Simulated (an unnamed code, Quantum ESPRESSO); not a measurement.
# BeCdO2 (invented, CuAu-ordered zincblende type): band edges in two programs, part 4 of 6

Wanted: the same band-edge quantities of BeCdO2 (invented, CuAu-ordered zincblende type) from two programs at one cell.

Quantum ESPRESSO 7.5 and the unnamed code; DFT PBE, scalar-relativistic, plane waves, GBRV ultrasoft pseudopotentials (the session's first sound run).

So far. Step 4 (Effective masses, Quantum ESPRESSO): The refined gap is 0.896 eV, within a few meV of the value on the ground-state mesh. Step 6 (Deformation potentials, Quantum ESPRESSO): One per cent more volume, by uniform scaling, moves the gap of 0.90 eV by -18 meV.

### Step 7. Zone-centre phonons and dielectric response, Quantum ESPRESSO

The response to fields and displacements at Γ gives ε∞, the Born charges and the optical modes.

This step: DFT PBE, scalar-relativistic, plane waves, GBRV ultrasoft pseudopotentials (Quantum ESPRESSO 7.5).

Input file ph.in:

```
phonons
 &inputph
    prefix='x',
    outdir='./tmp',
    fildyn='g.dyn',
    tr2_ph=1.0d-16,
    epsil=.true.,
 /
0.000000000 0.000000000 0.000000000
```

Input file scf.in:

```
 &control
    calculation='scf',
    prefix='x',
    outdir='./tmp',
    pseudo_dir='./pseudo',
    tprnfor=.true.,
    tstress=.true.,
 /
 &system
    ibrav=0,
    nat=4,
    ntyp=3,
    ecutwfc=45.0,
    ecutrho=270.0,
    occupations='fixed',
    nbnd=16,
 /
 &electrons
    conv_thr=1.0d-12,
    mixing_beta=0.7,
    electron_maxstep=100,
 /
ATOMIC_SPECIES
 Be      9.0122  Be.upf
 Cd    112.4140  Cd.upf
 O      15.9990  O.upf
CELL_PARAMETERS angstrom
     3.014934969    0.000000000    0.000000000
     0.000000000    3.014934969    0.000000000
     0.000000000    0.000000000    4.869757661
ATOMIC_POSITIONS crystal
 Be     0.000000000   0.000000000   0.000000000
 Cd     0.500000000   0.500000000   0.500000000
 O      0.000000000   0.500000000   0.171344357
 O      0.500000000   0.000000000   0.828655643
K_POINTS automatic
 8 8 6 0 0 0
```

Started as:

```bash
$ OMP_NUM_THREADS=1 mpirun -n 4 ph.x -nk 4 -in ph.in > ph.out
```

What it wrote:

```text
[banner, memory and clock lines left out]
Program PHONON v.7.5

     ./tmp/x.save/

     IMPORTANT: XC functional enforced from input :
     Exchange-correlation= PBE
                           (   1   4   3   4   0   0   0)
     Any further DFT definition will be discarded
     Please, verify this is what you really want

     G-vector sticks info

     Check: negative core charge=   -0.000002

     negative rho (up, down):  2.226E-02 0.000E+00
     Reading collected, re-writing distributed wavefunctions in ./tmp/

     Number and degeneracy of irreps per q-point
       N         xq(1)         xq(2)         xq(3)   N irreps
       1   0.000000000   0.000000000   0.000000000       8
        1   1   1   1   2   2   2   2

     Calculation of q =    0.0000000   0.0000000   0.0000000

     phonons

     bravais-lattice index     =            0
     lattice parameter (alat)  =       5.6974  a.u.
     unit-cell volume          =     298.7169 (a.u.)^3
     number of atoms/cell      =            4
     number of atomic types    =            3
     kinetic-energy cut-off    =      45.0000  Ry
     charge density cut-off    =     270.0000  Ry
     convergence threshold     =      1.0E-16
     beta                      =       0.7000
     number of iterations used =            4
     Exchange-correlation= PBE
                           (   1   4   3   4   0   0   0)

     celldm(1)=    5.69740  celldm(2)=    0.00000  celldm(3)=    0.00000
     celldm(4)=    0.00000  celldm(5)=    0.00000  celldm(6)=    0.00000

     crystal axes: (cart. coord. in units of alat)
               a(1) = (  1.0000  0.0000  0.0000 )
               a(2) = (  0.0000  1.0000  0.0000 )
               a(3) = (  0.0000  0.0000  1.6152 )

     reciprocal axes: (cart. coord. in units 2 pi/alat)
               b(1) = (  1.0000  0.0000  0.0000 )
               b(2) = (  0.0000  1.0000  0.0000 )
               b(3) = (  0.0000  0.0000  0.6191 )

     Atoms inside the unit cell:

     Cartesian axes

     site n.  atom      mass           positions (alat units)
        1  Be      9.0122   tau(    1) = (    0.00000    0.00000    0.00000  )
        2  Cd    112.4140   tau(    2) = (    0.50000    0.50000    0.80761  )
        3  O      15.9990   tau(    3) = (    0.00000    0.50000    0.27676  )
        4  O      15.9990   tau(    4) = (    0.50000    0.00000    1.33845  )

     Computing dynamical matrix for
                    q = (   0.0000000   0.0000000   0.0000000 )

      9 Sym.Ops. (with q -> -q+G )

     G cutoff =  222.0024  (  22337 G-vectors)     FFT grid: ( 30, 30, 50)
     G cutoff =  148.0016  (  12143 G-vectors)  smooth grid: ( 25, 25, 40)
     number of k points=    60
                       cart. coord. in units 2pi/alat
        k(    1) = (   0.0000000   0.0000000   0.0000000), wk =   0.0052083
        k(    2) = (   0.0000000   0.0000000   0.1031857), wk =   0.0104167
        k(    3) = (   0.0000000   0.0000000   0.2063713), wk =   0.0104167
        k(    4) = (   0.0000000   0.0000000  -0.3095570), wk =   0.0052083
        k(    5) = (   0.0000000   0.1250000   0.0000000), wk =   0.0208333
        k(    6) = (   0.0000000   0.1250000   0.1031857), wk =   0.0416667
        k(    7) = (   0.0000000   0.1250000   0.2063713), wk =   0.0416667
        k(    8) = (   0.0000000   0.1250000  -0.3095570), wk =   0.0208333
        k(    9) = (   0.0000000   0.2500000   0.0000000), wk =   0.0208333
        k(   10) = (   0.0000000   0.2500000   0.1031857), wk =   0.0416667
        k(   11) = (   0.0000000   0.2500000   0.2063713), wk =   0.0416667
        k(   12) = (   0.0000000   0.2500000  -0.3095570), wk =   0.0208333
        k(   13) = (   0.0000000   0.3750000   0.0000000), wk =   0.0208333
        k(   14) = (   0.0000000   0.3750000   0.1031857), wk =   0.0416667
        k(   15) = (   0.0000000   0.3750000   0.2063713), wk =   0.0416667
        k(   16) = (   0.0000000   0.3750000  -0.3095570), wk =   0.0208333
[...]
k(   53) = (   0.3750000  -0.5000000   0.0000000), wk =   0.0208333
        k(   54) = (   0.3750000  -0.5000000   0.1031857), wk =   0.0416667
        k(   55) = (   0.3750000  -0.5000000   0.2063713), wk =   0.0416667
        k(   56) = (   0.3750000  -0.5000000  -0.3095570), wk =   0.0208333
        k(   57) = (  -0.5000000  -0.5000000   0.0000000), wk =   0.0052083
        k(   58) = (  -0.5000000  -0.5000000   0.1031857), wk =   0.0104167
        k(   59) = (  -0.5000000  -0.5000000   0.2063713), wk =   0.0104167
        k(   60) = (  -0.5000000  -0.5000000  -0.3095570), wk =   0.0052083

     PseudoPot. # 1 for Be read from file:
     ./pseudo/Be.upf
     Pseudo is Ultrasoft, Zval =  4.0
     Using radial grid of  769 points,  6 beta functions with:
                l(1) =   0
                l(2) =   0
                l(3) =   0
                l(4) =   1
                l(5) =   1
                l(6) =   2
     Q(r) pseudized with 10 coefficients,  rinner =    1.000   1.000   1.000
                                                       1.000   1.000

     PseudoPot. # 2 for Cd read from file:
     ./pseudo/Cd.upf
     Pseudo is Ultrasoft + core correction, Zval = 12.0
     Using radial grid of  889 points,  6 beta functions with:
                l(1) =   0
                l(2) =   0
                l(3) =   1
                l(4) =   1
                l(5) =   2
                l(6) =   2
     Q(r) pseudized with  6 coefficients,  rinner =    1.000   1.000   1.000
                                                       1.000   1.000

     PseudoPot. # 3 for O  read from file:
     ./pseudo/O.upf
     Pseudo is Ultrasoft + core correction, Zval =  6.0
     Using radial grid of  737 points,  5 beta functions with:
                l(1) =   0
                l(2) =   0
                l(3) =   1
                l(4) =   1
                l(5) =   2
     Q(r) pseudized with  8 coefficients,  rinner =    0.900   0.900   0.900
                                                       0.900   0.900

     Mode symmetry, D_2d (-42m) point group:

     Electric field:
     Dielectric constant
     Born effective charges as d Force / d E

     Atomic displacements:
     There are    8 irreducible representations

     Representation     1      1 modes -  To be done

     Representation     2      1 modes -  To be done

     Representation     3      1 modes -  To be done

     Representation     4      1 modes -  To be done

     Representation     5      2 modes -  To be done

     Representation     6      2 modes -  To be done

     Representation     7      2 modes -  To be done

     Representation     8      2 modes -  To be done

     Alpha used in Ewald sum =   2.6000

[...]
Ey  (        0.00000       -2.25635        0.00000 )
      Ez  (        0.00000        0.00000       -2.11397 )
           atom    4  O     Mean Z*:       -2.10737
      Ex  (       -2.25635       -0.00000        0.00000 )
      Ey  (        0.00000       -1.95179        0.00000 )
      Ez  (        0.00000        0.00000       -2.11397 )

          Effective charges Sum: Mean:       -0.00495
             -0.01146        0.00000        0.00000
             -0.00000       -0.01146        0.00000
              0.00000        0.00000        0.00808

          Effective charges (d Force / dE) in cartesian axis with asr applied:
           atom    1  Be    Mean Z*:        2.01351
      E*x (        2.04943        0.00000        0.00000 )
      E*y (       -0.00000        2.04943        0.00000 )
      E*z (        0.00000        0.00000        1.94168 )
           atom    2  Cd    Mean Z*:        2.19875
      E*x (        2.15298        0.00000        0.00000 )
      E*y (       -0.00000        2.15298        0.00000 )
      E*z (        0.00000        0.00000        2.29030 )
           atom    3  O     Mean Z*:       -2.10613
      E*x (       -1.94892        0.00000        0.00000 )
      E*y (        0.00000       -2.25349        0.00000 )
      E*z (        0.00000        0.00000       -2.11599 )
           atom    4  O     Mean Z*:       -2.10613
      E*x (       -2.25349       -0.00000        0.00000 )
      E*y (       -0.00000       -1.94892        0.00000 )
      E*z (        0.00000        0.00000       -2.11599 )

     Representation #   1 mode #   1

     Self-consistent Calculation

      thresh= 1.000E-02 alpha_mix =  0.700 |ddv_scf|^2 =  4.878E-05

      thresh= 6.984E-04 alpha_mix =  0.700 |ddv_scf|^2 =  3.605E-05

      thresh= 6.005E-04 alpha_mix =  0.700 |ddv_scf|^2 =  1.602E-06

      thresh= 1.266E-04 alpha_mix =  0.700 |ddv_scf|^2 =  4.305E-08

      thresh= 2.075E-05 alpha_mix =  0.700 |ddv_scf|^2 =  5.661E-10

      thresh= 2.379E-06 alpha_mix =  0.700 |ddv_scf|^2 =  4.695E-12

      thresh= 2.167E-07 alpha_mix =  0.700 |ddv_scf|^2 =  2.278E-13

[...]
End of self-consistent calculation

     Convergence has been achieved

     Representation #   2 mode #   2

     Self-consistent Calculation

[...]
End of self-consistent calculation

     Convergence has been achieved

     Representation #   3 mode #   3

     Self-consistent Calculation

[...]
End of self-consistent calculation

     Convergence has been achieved

     Representation #   4 mode #   4

     Self-consistent Calculation

[...]
End of self-consistent calculation

     Convergence has been achieved

     Representation #   5 modes #   5   6

     Self-consistent Calculation

[...]
End of self-consistent calculation

     Convergence has been achieved

     Representation #   6 modes #   7   8

     Self-consistent Calculation

[...]
End of self-consistent calculation

     Convergence has been achieved

     Representation #   7 modes #   9  10

     Self-consistent Calculation

[...]
End of self-consistent calculation

     Convergence has been achieved

     Representation #   8 modes #  11  12

     Self-consistent Calculation

      thresh= 1.000E-02 alpha_mix =  0.700 |ddv_scf|^2 =  4.322E-07

      thresh= 6.574E-05 alpha_mix =  0.700 |ddv_scf|^2 =  1.336E-08

      thresh= 1.156E-05 alpha_mix =  0.700 |ddv_scf|^2 =  7.645E-10

      thresh= 2.765E-06 alpha_mix =  0.700 |ddv_scf|^2 =  3.384E-11

      thresh= 5.817E-07 alpha_mix =  0.700 |ddv_scf|^2 =  8.741E-13

      thresh= 9.349E-08 alpha_mix =  0.700 |ddv_scf|^2 =  1.123E-14

      thresh= 1.060E-08 alpha_mix =  0.700 |ddv_scf|^2 =  7.318E-16

      thresh= 2.705E-09 alpha_mix =  0.700 |ddv_scf|^2 =  7.827E-18

     End of self-consistent calculation

     Convergence has been achieved

     Number of q in the star =    1
     List of q in the star:
          1   0.000000000   0.000000000   0.000000000

          Dielectric constant in cartesian axis

          (       5.506701521      -0.000000000       0.000000000 )
          (       0.000000000       5.506701521       0.000000000 )
          (       0.000000000       0.000000000       5.302896245 )

          Effective charges (d Force / dE) in cartesian axis without acoustic sum rule applied (asr)

           atom    1  Be    Mean Z*:        2.01227
      Ex  (        2.04656       -0.00000        0.00000 )
      Ey  (        0.00000        2.04656        0.00000 )
      Ez  (        0.00000        0.00000        1.94370 )
           atom    2  Cd    Mean Z*:        2.19752
      Ex  (        2.15012       -0.00000        0.00000 )
      Ey  (        0.00000        2.15012        0.00000 )
      Ez  (        0.00000        0.00000        2.29232 )
           atom    3  O     Mean Z*:       -2.10737
      Ex  (       -1.95179        0.00000        0.00000 )
      Ey  (        0.00000       -2.25635        0.00000 )
      Ez  (        0.00000        0.00000       -2.11397 )
           atom    4  O     Mean Z*:       -2.10737
      Ex  (       -2.25635       -0.00000        0.00000 )
      Ey  (        0.00000       -1.95179        0.00000 )
      Ez  (        0.00000        0.00000       -2.11397 )

          Effective charges Sum: Mean:       -0.00495
             -0.01146        0.00000        0.00000
             -0.00000       -0.01146        0.00000
              0.00000        0.00000        0.00808

          Effective charges (d Force / dE) in cartesian axis with asr applied:
           atom    1  Be    Mean Z*:        2.01351
      E*x (        2.04943        0.00000        0.00000 )
      E*y (       -0.00000        2.04943        0.00000 )
      E*z (        0.00000        0.00000        1.94168 )
           atom    2  Cd    Mean Z*:        2.19875
      E*x (        2.15298        0.00000        0.00000 )
      E*y (       -0.00000        2.15298        0.00000 )
      E*z (        0.00000        0.00000        2.29030 )
           atom    3  O     Mean Z*:       -2.10613
      E*x (       -1.94892        0.00000        0.00000 )
      E*y (        0.00000       -2.25349        0.00000 )
      E*z (        0.00000        0.00000       -2.11599 )
           atom    4  O     Mean Z*:       -2.10613
      E*x (       -2.25349       -0.00000        0.00000 )
      E*y (       -0.00000       -1.94892        0.00000 )
      E*z (        0.00000        0.00000       -2.11599 )

     Diagonalizing the dynamical matrix

     q = (    0.000000000   0.000000000   0.000000000 )

 **************************************************************************
     freq (    1) =       0.441581 [THz] =      14.729546 [cm-1]
     freq (    2) =       0.524761 [THz] =      17.504158 [cm-1]
     freq (    3) =       0.524761 [THz] =      17.504158 [cm-1]
     freq (    4) =       4.810423 [THz] =     160.458450 [cm-1]
     freq (    5) =       4.810423 [THz] =     160.458450 [cm-1]
     freq (    6) =      11.510574 [THz] =     383.951409 [cm-1]
     freq (    7) =      12.951945 [THz] =     432.030376 [cm-1]
     freq (    8) =      12.951945 [THz] =     432.030376 [cm-1]
     freq (    9) =      14.888712 [THz] =     496.633985 [cm-1]
     freq (   10) =      14.888712 [THz] =     496.633985 [cm-1]
     freq (   11) =      17.047831 [THz] =     568.654429 [cm-1]
     freq (   12) =      20.466687 [THz] =     682.695178 [cm-1]
 **************************************************************************

     Mode symmetry, D_2d (-42m) point group:

     freq (   1-   1) =         14.7  [cm-1]   --> B_2  X_3  W_2   I+R
     freq (   2-   3) =         17.5  [cm-1]   --> E    X_5  W_3   I+R
     freq (   4-   5) =        160.5  [cm-1]   --> E    X_5  W_3   I+R
     freq (   6-   6) =        384.0  [cm-1]   --> B_2  X_3  W_2   I+R
     freq (   7-   8) =        432.0  [cm-1]   --> E    X_5  W_3   I+R
     freq (   9-  10) =        496.6  [cm-1]   --> E    X_5  W_3   I+R
     freq (  11-  11) =        568.7  [cm-1]   --> A_1  X_1  W_1   R
     freq (  12-  12) =        682.7  [cm-1]   --> B_2  X_3  W_2   I+R
```

ε∞:

```
5.51 0.00 0.00
0.00 5.51 0.00
0.00 0.00 5.30
```

Born charge (rows field, columns displacement), before the sum rule (e), principal values of the symmetric part by kind of site:

```
atom  atoms with these values    low  middle   high   mean
 Be1                        1   1.94    2.05   2.05   2.01
 Cd2                        1   2.15    2.15   2.29   2.20
  O3                        2  -2.26   -2.11  -1.95  -2.11
```

In full for Cd2:

```
2.15 0.00 0.00
0.00 2.15 0.00
0.00 0.00 2.29
```

Normalised displacements of the dynamical-matrix file; no sum rule. Modes at Γ, with each element's share of the kinetic energy:

```
mode  frequency (cm⁻¹)         symmetry  Be %  Cd %  O %
   1              14.7  B_2 X_3 W_2 I+R     6    73   21
   2              17.5    E X_5 W_3 I+R     5    75   20
   3              17.5    E X_5 W_3 I+R     5    75   20
   4             160.5    E X_5 W_3 I+R    18    23   59
   5             160.5    E X_5 W_3 I+R    18    23   59
   6             384.0  B_2 X_3 W_2 I+R     7    26   67
   7             432.0    E X_5 W_3 I+R     0     2   98
   8             432.0    E X_5 W_3 I+R     0     2   98
   9             496.6    E X_5 W_3 I+R    77     0   23
  10             496.6    E X_5 W_3 I+R    77     0   23
  11             568.7    A_1 X_1 W_1 R     0     0  100
  12             682.7  B_2 X_3 W_2 I+R    87     1   13
```

Displacements in mode 1 (14.7 cm⁻¹), the largest set to 1:
```
Be1 0.00 0.00 0.99
Cd2 0.00 0.00 1.00
O3  0.00 0.00 1.00
O4  0.00 0.00 1.00
```

Displacements in mode 7 (432.0 cm⁻¹), the largest set to 1:
```
Be1  0.00 -0.04  0.00
Cd2  0.00  0.06  0.00
O3  -0.01  0.63  0.00
O4   0.00 -1.00  0.00
```

The three lowest modes stand at up to 18 cm⁻¹ in size, where pure translations would give zero.

[end of part 4 of 6]

[Launcher and loader lines and one remark on files are left out of these logs.]

[Logs are printed without paths, hosts, clocks, repeated set-up lines and the standing remarks that a program may print on its own settings, such as how far it seeks lower states.]

[Hosts, paths, dates, database ids (printed as entryN), source tags and the programs' standing remarks are cut or masked in the printed files.]
